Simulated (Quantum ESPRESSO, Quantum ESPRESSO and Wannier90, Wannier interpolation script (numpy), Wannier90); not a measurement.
# honeycomb GaSb sheet capped with I on both sides: intrinsic spin Hall effect

Wanted: a Wannier model of honeycomb GaSb sheet capped with I on both sides with spin–orbit coupling and its spin Hall conductivity.

Method: PBE, plane waves, spinors with spin–orbit coupling; Wannier interpolation, in Quantum ESPRESSO and Wannier90.

## Step 1: The structure

The cell holds 4 atoms: 1 Ga, 1 Sb and 2 I. Cell: a = 4.620 Å, b = 4.620 Å, c = 18.990 Å, α = 90.0°, β = 90.0°, γ = 120.0°. own sheet built from covalent radii, 13 A of vacuum; start for a relaxation. Vacuum lies along c.

 

## Step 2: Coarse relaxation

The built sheet is only a guess, so atoms and in-plane cell are relaxed first, cheaply: no spin–orbit coupling and a coarse mesh. The height of the cell is held.

relax.in reads:

```
&control
  calculation = 'vc-relax', prefix = 'w', outdir = './tmp', pseudo_dir = './pseudo', forc_conv_thr = 2e-03, etot_conv_thr = 1e-5, nstep = 45
/
&system
  ibrav = 0, nat = 4, ntyp = 3
  ecutwfc = 72
  occupations = 'smearing', smearing = 'fd', degauss = 0.003675
/
&electrons
  conv_thr = 1e-09, mixing_beta = 0.4, electron_maxstep = 100
/
&ions
/
&cell
  cell_dofree = '2Dxy', press_conv_thr = 2.0
/
CELL_PARAMETERS angstrom
 4.6195590000 0.0000000000 0.0000000000
 -2.3097790000 4.0006550000 0.0000000000
 0.0000000000 0.0000000000 18.9900000000
ATOMIC_SPECIES
 Ga 1.0 Ga.upf
 Sb 1.0 Sb.upf
 I 1.0 I.upf
ATOMIC_POSITIONS crystal
 Ga 0.3333333300 0.6666666700 0.5180358100
 Sb 0.6666666700 0.3333333300 0.4864402300
 I 0.3333333300 0.6666666700 0.6554765700
 I 0.6666666700 0.3333333300 0.3400473900
K_POINTS automatic
 4 4 1 0 0 0
```

The run is started by

```bash
$ OMP_NUM_THREADS=1 mpirun -n 4 pw.x -nk 4 -in relax.in > relax.out
```

The program printed:

```text
[excerpt: banner, timings and solver notes left out]
Program PWSCF v.7.5 starts
     bravais-lattice index     =            0
     lattice parameter (alat)  =       8.7297  a.u.
     unit-cell volume          =    2368.3898 (a.u.)^3
     number of atoms/cell      =            4
     number of atomic types    =            3
     number of electrons       =        42.00
     number of Kohn-Sham states=           25
[...]
Called by electrons:
     Called by c_bands:
     Called by *egterg:
     Called by h_psi:
                                        0.00s GPU  (     484 calls)
     General routines
     Parallel routines
=------------------------------------------------------------------------------=
   JOB DONE.
=------------------------------------------------------------------------------=
=------------------------------------------------------------------------------=
   JOB DONE.
=------------------------------------------------------------------------------=
[key lines of the parts left out:]
!    total energy              =    -386.66924056 Ry
the Fermi energy is    -1.1076 ev
convergence has been achieved in  14 iterations
```

Elapsed: 3.1 min, on 4 MPI ranks of Arm Neoverse V1, shared host.

Over 11 geometries the lattice constant goes from 4.620 to 4.583 Å and the thickness between the outer atoms from 5.99 to 6.02 Å; the total force ends at 0.016 eV/Å.

## Step 3: Relaxation

A finer mesh and a tighter force limit carry the relaxation on; a new start also renews the basis for the changed cell.

relax.in reads:

```
&control
  calculation = 'vc-relax', prefix = 'w', outdir = './tmp', pseudo_dir = './pseudo', forc_conv_thr = 4e-04, etot_conv_thr = 1e-5, nstep = 45
/
&system
  ibrav = 0, nat = 4, ntyp = 3
  ecutwfc = 72
  occupations = 'smearing', smearing = 'fd', degauss = 0.003675
/
&electrons
  conv_thr = 1e-09, mixing_beta = 0.4, electron_maxstep = 100
/
&ions
/
&cell
  cell_dofree = '2Dxy', press_conv_thr = 0.5
/
CELL_PARAMETERS angstrom
 4.5832477144 0.0000000000 0.0000000000
 -2.2916238572 3.9692089525 0.0000000000
 0.0000000000 0.0000000000 18.9900000000
ATOMIC_SPECIES
 Ga 1.0 Ga.upf
 Sb 1.0 Sb.upf
 I 1.0 I.upf
ATOMIC_POSITIONS crystal
 Ga 0.3333333333 0.6666666667 0.5212753460
 Sb 0.6666666667 0.3333333333 0.4836133552
 I 0.3333333333 0.6666666667 0.6559287270
 I 0.6666666667 0.3333333333 0.3391825718
K_POINTS automatic
 6 6 1 0 0 0
```

The program printed:

```text
[excerpt: banner, timings and solver notes left out]
[banner, memory and clock lines left out]
     bravais-lattice index     =            0
     lattice parameter (alat)  =       8.6611  a.u.
     unit-cell volume          =    2331.3037 (a.u.)^3
     number of atoms/cell      =            4
     number of atomic types    =            3
     number of electrons       =        42.00
     number of Kohn-Sham states=           25
[...]
total   stress  (Ry/bohr**3)                   (kbar)     P=       -1.23
  -0.00000441   0.00000000   0.00000000           -0.65        0.00        0.00
  -0.00000000  -0.00000441   0.00000000           -0.00       -0.65        0.00
  -0.00000000  -0.00000000  -0.00001621           -0.00       -0.00       -2.38
     XML data file, charge density, pseudopotentials, collected wavefunctions
                                        0.00s GPU  (     923 calls)
                                        0.00s GPU  (     923 calls)
[key lines of the parts left out:]
!    total energy              =    -386.67342713 Ry
the Fermi energy is    -0.9637 ev
convergence has been achieved in  13 iterations
```

Elapsed: 5 min, on 4 MPI ranks; 20 min of CPU time.

Over 11 geometries the lattice constant goes from 4.583 to 4.540 Å and the thickness between the outer atoms from 6.02 to 6.04 Å; the total force ends at 0.0061 eV/Å.

## Step 4: The state with spin–orbit coupling

Without spin–orbit coupling the spin Hall conductivity of a non-magnetic crystal vanishes, so the run uses two-component states. It also sets the energy scale for the windows of the Wannier step.

scf.in reads:

```
&control
  calculation = 'scf', prefix = 'w', outdir = './tmp', pseudo_dir = './pseudo'
/
&system
  ibrav = 0, nat = 4, ntyp = 3
  ecutwfc = 68
  occupations = 'smearing', smearing = 'fd', degauss = 0.003675
  nbnd = 55
  noncolin = .true., lspinorb = .true.
/
&electrons
  conv_thr = 1e-09, mixing_beta = 0.4, mixing_mode = 'plain', electron_maxstep = 100
/
CELL_PARAMETERS angstrom
 4.53990778 0.00000000 0.00000000
 -2.26995389 3.93167546 0.00000000
 0.00000000 0.00000000 18.99000000
ATOMIC_SPECIES
 Ga 1.0 Ga.upf
 Sb 1.0 Sb.upf
 I 1.0 I.upf
ATOMIC_POSITIONS crystal
 Ga 0.33333333 0.66666667 0.52240959
 Sb 0.66666667 0.33333333 0.48261218
 I 0.33333333 0.66666667 0.65657970
 I 0.66666667 0.33333333 0.33839853
K_POINTS automatic
 5 5 1 0 0 0
```

The run is started by

```bash
$ OMP_NUM_THREADS=1 mpirun -n 4 pw.x -nk 4 -in scf.in > scf.out
```

The program printed:

```text
[excerpt: banner, timings and solver notes left out]
[banner, memory and clock lines left out]
     bravais-lattice index     =            0
     lattice parameter (alat)  =       8.5792  a.u.
     unit-cell volume          =    2287.4218 (a.u.)^3
     number of atoms/cell      =            4
     number of atomic types    =            3
     number of electrons       =        42.00
     number of Kohn-Sham states=           55
     kinetic-energy cutoff     =      68.0000  Ry
     charge density cutoff     =     272.0000  Ry
     scf convergence threshold =      1.0E-09
     mixing beta               =       0.4000
     number of iterations used =            8  plain     mixing
     Exchange-correlation= PBE
                           (   1   4   3   4   0   0   0)
     Non magnetic calculation with spin-orbit
     celldm(1)=   8.579182  celldm(2)=   0.000000  celldm(3)=   0.000000
     celldm(4)=   0.000000  celldm(5)=   0.000000  celldm(6)=   0.000000
     crystal axes: (cart. coord. in units of alat)
               a(1) = (   1.000000   0.000000   0.000000 )
               a(2) = (  -0.500000   0.866025   0.000000 )
               a(3) = (   0.000000   0.000000   4.182904 )
     reciprocal axes: (cart. coord. in units 2 pi/alat)
               b(1) = (  1.000000  0.577350 -0.000000 )
               b(2) = (  0.000000  1.154701  0.000000 )
               b(3) = (  0.000000 -0.000000  0.239068 )
     PseudoPot. # 1 for Ga read from file:
     ./pseudo/Ga.upf
     Pseudo is Norm-conserving + core correction, Zval = 13.0
     Generated using ONCVPSP code by D. R. Hamann
     PseudoPot. # 2 for Sb read from file:
     ./pseudo/Sb.upf
     Pseudo is Norm-conserving + core correction, Zval = 15.0
     Generated using ONCVPSP code by D. R. Hamann
     PseudoPot. # 3 for I  read from file:
     ./pseudo/I.upf
     Pseudo is Norm-conserving + core correction, Zval =  7.0
     Generated using ONCVPSP code by D. R. Hamann
     atomic species   valence    mass     pseudopotential
     Ga               13.00     1.00000     Ga( 1.00)
     Sb               15.00     1.00000     Sb( 1.00)
     I                 7.00     1.00000     I ( 1.00)
      6 Sym. Ops. (no inversion) found
   Cartesian axes
     site n.     atom                  positions (alat units)
         1        Ga     tau(   1) = (  -0.0000000   0.5773503   2.1851893  )
[... cut ...]
    -0.9864  -0.9864  -0.6538  -0.6538   0.5328   0.5328   2.4689   2.4689
     2.6374   2.6374   3.5598   3.5599   3.6200   3.6200   4.3012
          k = 0.0000 0.2309 0.0000 ( 21669 PWs)   bands (ev):
   -30.7506 -30.7504 -30.6595 -30.6595 -29.5200 -29.5198 -29.4712 -29.4712
   -29.3991 -29.3991 -16.0341 -16.0292 -16.0162 -16.0160 -15.5954 -15.5867
   -15.5630 -15.5603 -15.5380 -15.5375 -13.4374 -13.4368 -12.8312 -12.8307
   -10.5647 -10.5633  -5.9775  -5.9308  -4.1013  -4.0728  -3.5861  -3.3856
    -2.8452  -2.8051  -2.4844  -2.4250  -2.1565  -2.0308  -1.7197  -1.7189
    -1.1124  -1.0991   0.3982   0.4359   0.7550   0.8329   2.6633   2.7192
     3.4929   3.5001   3.6821   3.7032   4.2521   4.3220   4.6354
          k = 0.0000 0.4619 0.0000 ( 21658 PWs)   bands (ev):
   -30.7504 -30.7503 -30.6592 -30.6592 -29.5196 -29.5195 -29.4713 -29.4713
   -29.3986 -29.3986 -16.0323 -16.0288 -16.0171 -16.0165 -15.5934 -15.5876
   -15.5623 -15.5608 -15.5399 -15.5391 -13.3113 -13.3108 -12.7135 -12.7132
   -10.0457 -10.0451  -6.8710  -6.8502  -4.5623  -4.5509  -3.8537  -3.7901
    -3.2361  -3.2245  -2.9278  -2.8784  -2.7749  -2.6883  -2.0193  -2.0169
    -1.3792  -1.3752   0.2975   0.3039   0.9876   0.9982   2.6777   2.7076
     4.5815   4.5828   4.7265   4.7274   5.0152   5.0402   5.4524
          k = 0.2000 0.3464 0.0000 ( 21641 PWs)   bands (ev):
   -30.7504 -30.7503 -30.6593 -30.6591 -29.5197 -29.5195 -29.4713 -29.4712
   -29.3987 -29.3984 -16.0336 -16.0277 -16.0216 -16.0113 -15.5966 -15.5851
   -15.5650 -15.5567 -15.5412 -15.5379 -13.3360 -13.3354 -12.7369 -12.7365
   -10.1736 -10.1726  -6.5892  -6.5316  -4.4552  -4.4349  -3.9287  -3.7612
    -3.5441  -3.3138  -2.7751  -2.7423  -2.6179  -2.5248  -2.0795  -1.9955
    -1.6178  -1.5859   0.7937   0.9032   1.5159   1.7906   2.6998   2.7457
     3.4836   3.4929   4.2034   4.2201   4.9407   4.9942   5.2800
          k = 0.2000 0.5774 0.0000 ( 21652 PWs)   bands (ev):
   -30.7503 -30.7502 -30.6593 -30.6590 -29.5194 -29.5193 -29.4714 -29.4712
   -29.3986 -29.3983 -16.0312 -16.0285 -16.0254 -16.0087 -15.5970 -15.5850
   -15.5667 -15.5532 -15.5438 -15.5379 -13.2726 -13.2723 -12.6765 -12.6760
    -9.8234  -9.8212  -7.1646  -7.0983  -4.5209  -4.4827  -4.2263  -4.0249
    -3.7977  -3.5390  -2.9722  -2.9278  -2.7908  -2.6807  -2.3039  -2.2492
    -1.8814  -1.8444   0.9112   1.0056   1.7138   1.9216   2.8758   2.8970
     3.8759   3.9014   4.9259   5.0240   5.6765   5.6793   5.8346
     the Fermi energy is    -0.8082 ev
!    total energy              =    -386.61969837 Ry
     estimated scf accuracy    <          9.7E-10 Ry
     smearing contrib. (-TS)   =      -0.00012277 Ry
     internal energy E=F+TS    =    -386.61957560 Ry
     The total energy is F=E-TS. E is the sum of the following terms:
     one-electron contribution =   -1141.34739636 Ry
     hartree contribution      =     582.91931288 Ry
     xc contribution           =    -103.11061181 Ry
     ewald contribution        =     274.91911968 Ry
     convergence has been achieved in  11 iterations
     XML data file, charge density, pseudopotentials, collected wavefunctions
                                        0.00s GPU  (     160 calls)
                                        0.00s GPU  (     160 calls)
```

Elapsed: 2.3 min, on 4 MPI ranks; 9.4 min of CPU time.

This step gave:

| Property | Result |
| --- | --- |
| Fermi energy | -0.8082 eV |

The run, held to time reversal, converged; its Fermi energy lies at -0.81 eV on this program's zero.

## Step 5: Reference path

A path that lies mostly off the mesh serves as the test of the interpolation.

bands.in reads:

```
&control
  calculation = 'bands', prefix = 'w', outdir = './tmp', pseudo_dir = './pseudo', verbosity = 'low'
/
&system
  ibrav = 0, nat = 4, ntyp = 3
  ecutwfc = 68
  occupations = 'smearing', smearing = 'fd', degauss = 0.003675
  nbnd = 55
  noncolin = .true., lspinorb = .true.
/
&electrons
  conv_thr = 1e-09, mixing_beta = 0.4, mixing_mode = 'plain', electron_maxstep = 100, diago_full_acc = .true.
/
CELL_PARAMETERS angstrom
 4.53990778 0.00000000 0.00000000
 -2.26995389 3.93167546 0.00000000
 0.00000000 0.00000000 18.99000000
ATOMIC_SPECIES
 Ga 1.0 Ga.upf
 Sb 1.0 Sb.upf
 I 1.0 I.upf
ATOMIC_POSITIONS crystal
 Ga 0.33333333 0.66666667 0.52240959
 Sb 0.66666667 0.33333333 0.48261218
 I 0.33333333 0.66666667 0.65657970
 I 0.66666667 0.33333333 0.33839853
K_POINTS crystal_b
4
 0.00000000 0.00000000 0.00000000 10
 0.50000000 0.00000000 0.00000000 10
 0.33333333 0.33333333 0.00000000 10
 0.00000000 0.00000000 0.00000000 10
```

The run is started by

```bash
$ OMP_NUM_THREADS=1 mpirun -n 4 pw.x -nk 4 -in bands.in > bands.out
```

The program printed:

```text
[excerpt: banner, timings and solver notes left out]
[banner, memory and clock lines left out]
     bravais-lattice index     =            0
     lattice parameter (alat)  =       8.5792  a.u.
     unit-cell volume          =    2287.4218 (a.u.)^3
     number of atoms/cell      =            4
     number of atomic types    =            3
     number of electrons       =        42.00
     number of Kohn-Sham states=           55
     kinetic-energy cutoff     =      68.0000  Ry
     charge density cutoff     =     272.0000  Ry
     Exchange-correlation= PBE
[...]
-30.7508 -30.7508 -30.6600 -30.6600 -29.5203 -29.5203 -29.4713 -29.4713
   -29.3998 -29.3998 -16.0320 -16.0320 -16.0165 -16.0165 -15.5915 -15.5915
   -15.5624 -15.5624 -15.5362 -15.5362 -13.5137 -13.5137 -12.9000 -12.9000
   -10.7889 -10.7889  -5.7730  -5.7730  -3.6703  -3.6703  -2.7807  -2.7807
    -2.2424  -2.2424  -2.1823  -2.1823  -1.4656  -1.4656  -1.2270  -1.2270
    -0.9865  -0.9865  -0.6539  -0.6539   0.5327   0.5327   2.4687   2.4687
     2.6372   2.6372   3.5598   3.5598   3.6199   3.6199   4.3012
     XML data file, pseudopotentials, collected wavefunctions
                                        0.00s GPU  (     692 calls)
                                        0.00s GPU  (     692 calls)
```

Run time: 9.6 min. Hardware: 4 MPI ranks; 38 min of CPU time.

## Step 6: Non-self-consistent run

This interface needs every point of a uniform mesh, without symmetry, and many empty states for the outer window.

nscf.in reads:

```
&control
  calculation = 'nscf', prefix = 'w', outdir = './tmp', pseudo_dir = './pseudo', verbosity = 'low'
/
&system
  ibrav = 0, nat = 4, ntyp = 3
  ecutwfc = 68
  occupations = 'smearing', smearing = 'fd', degauss = 0.003675
  nbnd = 127
  noncolin = .true., lspinorb = .true.
  nosym = .true., noinv = .true.
/
&electrons
  conv_thr = 1e-09, mixing_beta = 0.4, mixing_mode = 'plain', electron_maxstep = 100, diago_full_acc = .true.
/
CELL_PARAMETERS angstrom
 4.53990778 0.00000000 0.00000000
 -2.26995389 3.93167546 0.00000000
 0.00000000 0.00000000 18.99000000
ATOMIC_SPECIES
 Ga 1.0 Ga.upf
 Sb 1.0 Sb.upf
 I 1.0 I.upf
ATOMIC_POSITIONS crystal
 Ga 0.33333333 0.66666667 0.52240959
 Sb 0.66666667 0.33333333 0.48261218
 I 0.33333333 0.66666667 0.65657970
 I 0.66666667 0.33333333 0.33839853
K_POINTS crystal
16
 0.0000000000 0.0000000000 0.0000000000 0.06250000
 0.0000000000 0.2500000000 0.0000000000 0.06250000
 0.0000000000 0.5000000000 0.0000000000 0.06250000
 ... (the rest of the uniform mesh)
```

The run is started by

```bash
$ OMP_NUM_THREADS=1 mpirun -n 4 pw.x -nk 4 -in nscf.in > nscf.out
```

The program printed:

```text
[excerpt: banner, timings and solver notes left out]
[banner, memory and clock lines left out]
     bravais-lattice index     =            0
     lattice parameter (alat)  =       8.5792  a.u.
     unit-cell volume          =    2287.4218 (a.u.)^3
     number of atoms/cell      =            4
     number of atomic types    =            3
     number of electrons       =        42.00
     number of Kohn-Sham states=          127
     kinetic-energy cutoff     =      68.0000  Ry
     charge density cutoff     =     272.0000  Ry
[...]
10.2842  10.2886  10.6584  10.6728  10.8263  10.8423  11.3443  11.3547
    11.5056  11.5332  11.5964  11.6211  11.6970  11.7125  12.2094  12.2273
    12.5108  12.5125  12.7864  12.8119  12.9440  12.9674  13.4472  13.4818
    13.5986  13.6104  13.7323  13.7370  13.8235  13.8435  14.1249  14.1413
    14.3428  14.3731  14.6808  14.6895  14.9331  14.9358  15.2510
     the Fermi energy is    -0.8175 ev
     (compare with:    -0.8082 eV, computed in scf)
     XML data file, pseudopotentials, collected wavefunctions
                                        0.00s GPU  (     381 calls)
                                        0.00s GPU  (     381 calls)
```

The job ended after 21 min (4 MPI ranks; 83 min of CPU time).

## Step 7: Overlaps, projections and spin matrices

Overlaps between neighbouring points give spreads and the position operator; the spin matrices serve the spin current.

pw2wan.in reads:

```
&inputpp
  outdir = './tmp', prefix = 'w', seedname = 'w'
  write_mmn = .true., write_amn = .true., write_spn = .true., spn_formatted = .true.
/
```

The run is started by

```bash
$ OMP_NUM_THREADS=1 mpirun -n 4 pw2wannier90.x -in pw2wan.in > pw2wannier90.out
```

The program printed:

```text
[excerpt: banner, timings and solver notes left out]
[banner, memory and clock lines left out]
     Reading nscf_save data
     ./tmp/w.save/
     IMPORTANT: XC functional enforced from input :
     Exchange-correlation= PBE
                           (   1   4   3   4   0   0   0)
     Any further DFT definition will be discarded
     Please, verify this is what you really want
     Reading collected, re-writing distributed wavefunctions
      Spin CASE ( non-collinear )
  Wannier mode is: standalone
  -----------------
  *** Reading nnkp
  -----------------
[...]
-0.000005    0.577353    2.185191  1  1  1    1.000000
[... cut ...]
  *** Compute  A projections
  Number of local k points =       16
  AMN calculated
  ---------------
  *** Compute  M
  ---------------
  Number of local k points =       16
  MMN calculated
  ------------------
  *** Compute  Spin
  ------------------
  Number of local k points =       16
  SPIN calculated
  *** Orbital terms are not computed
  *** SHC terms are not computed
  ----------------
  *** Write bands
  ----------------
  *** Plot info is not printed
  *** Parity info is not printed
  ------------
  *** Stop pp
  ------------
     Internal routines:
     Internal routines:
```

It took 75 s on 4 MPI ranks; 5 min of CPU time.

(Part 1 of 3 ends here.)

[Logs and program files are shortened in this print: banners, set-up blocks, solver, clock and traceback lines can be left out without a mark of their own.]

[Logs are printed without paths, hosts, clocks, repeated set-up lines and the standing remarks that a program may print on its own settings, such as how far it seeks lower states.]

[Hosts, paths, dates, database ids (printed as entryN), source tags and the programs' standing remarks are cut or masked in the printed files.]

[Where a cell is said to come from a database of computed structures, the database is the Materials Project.]

[Lattice constants of own cells that a recipe calls measured were typed without a cited source.]
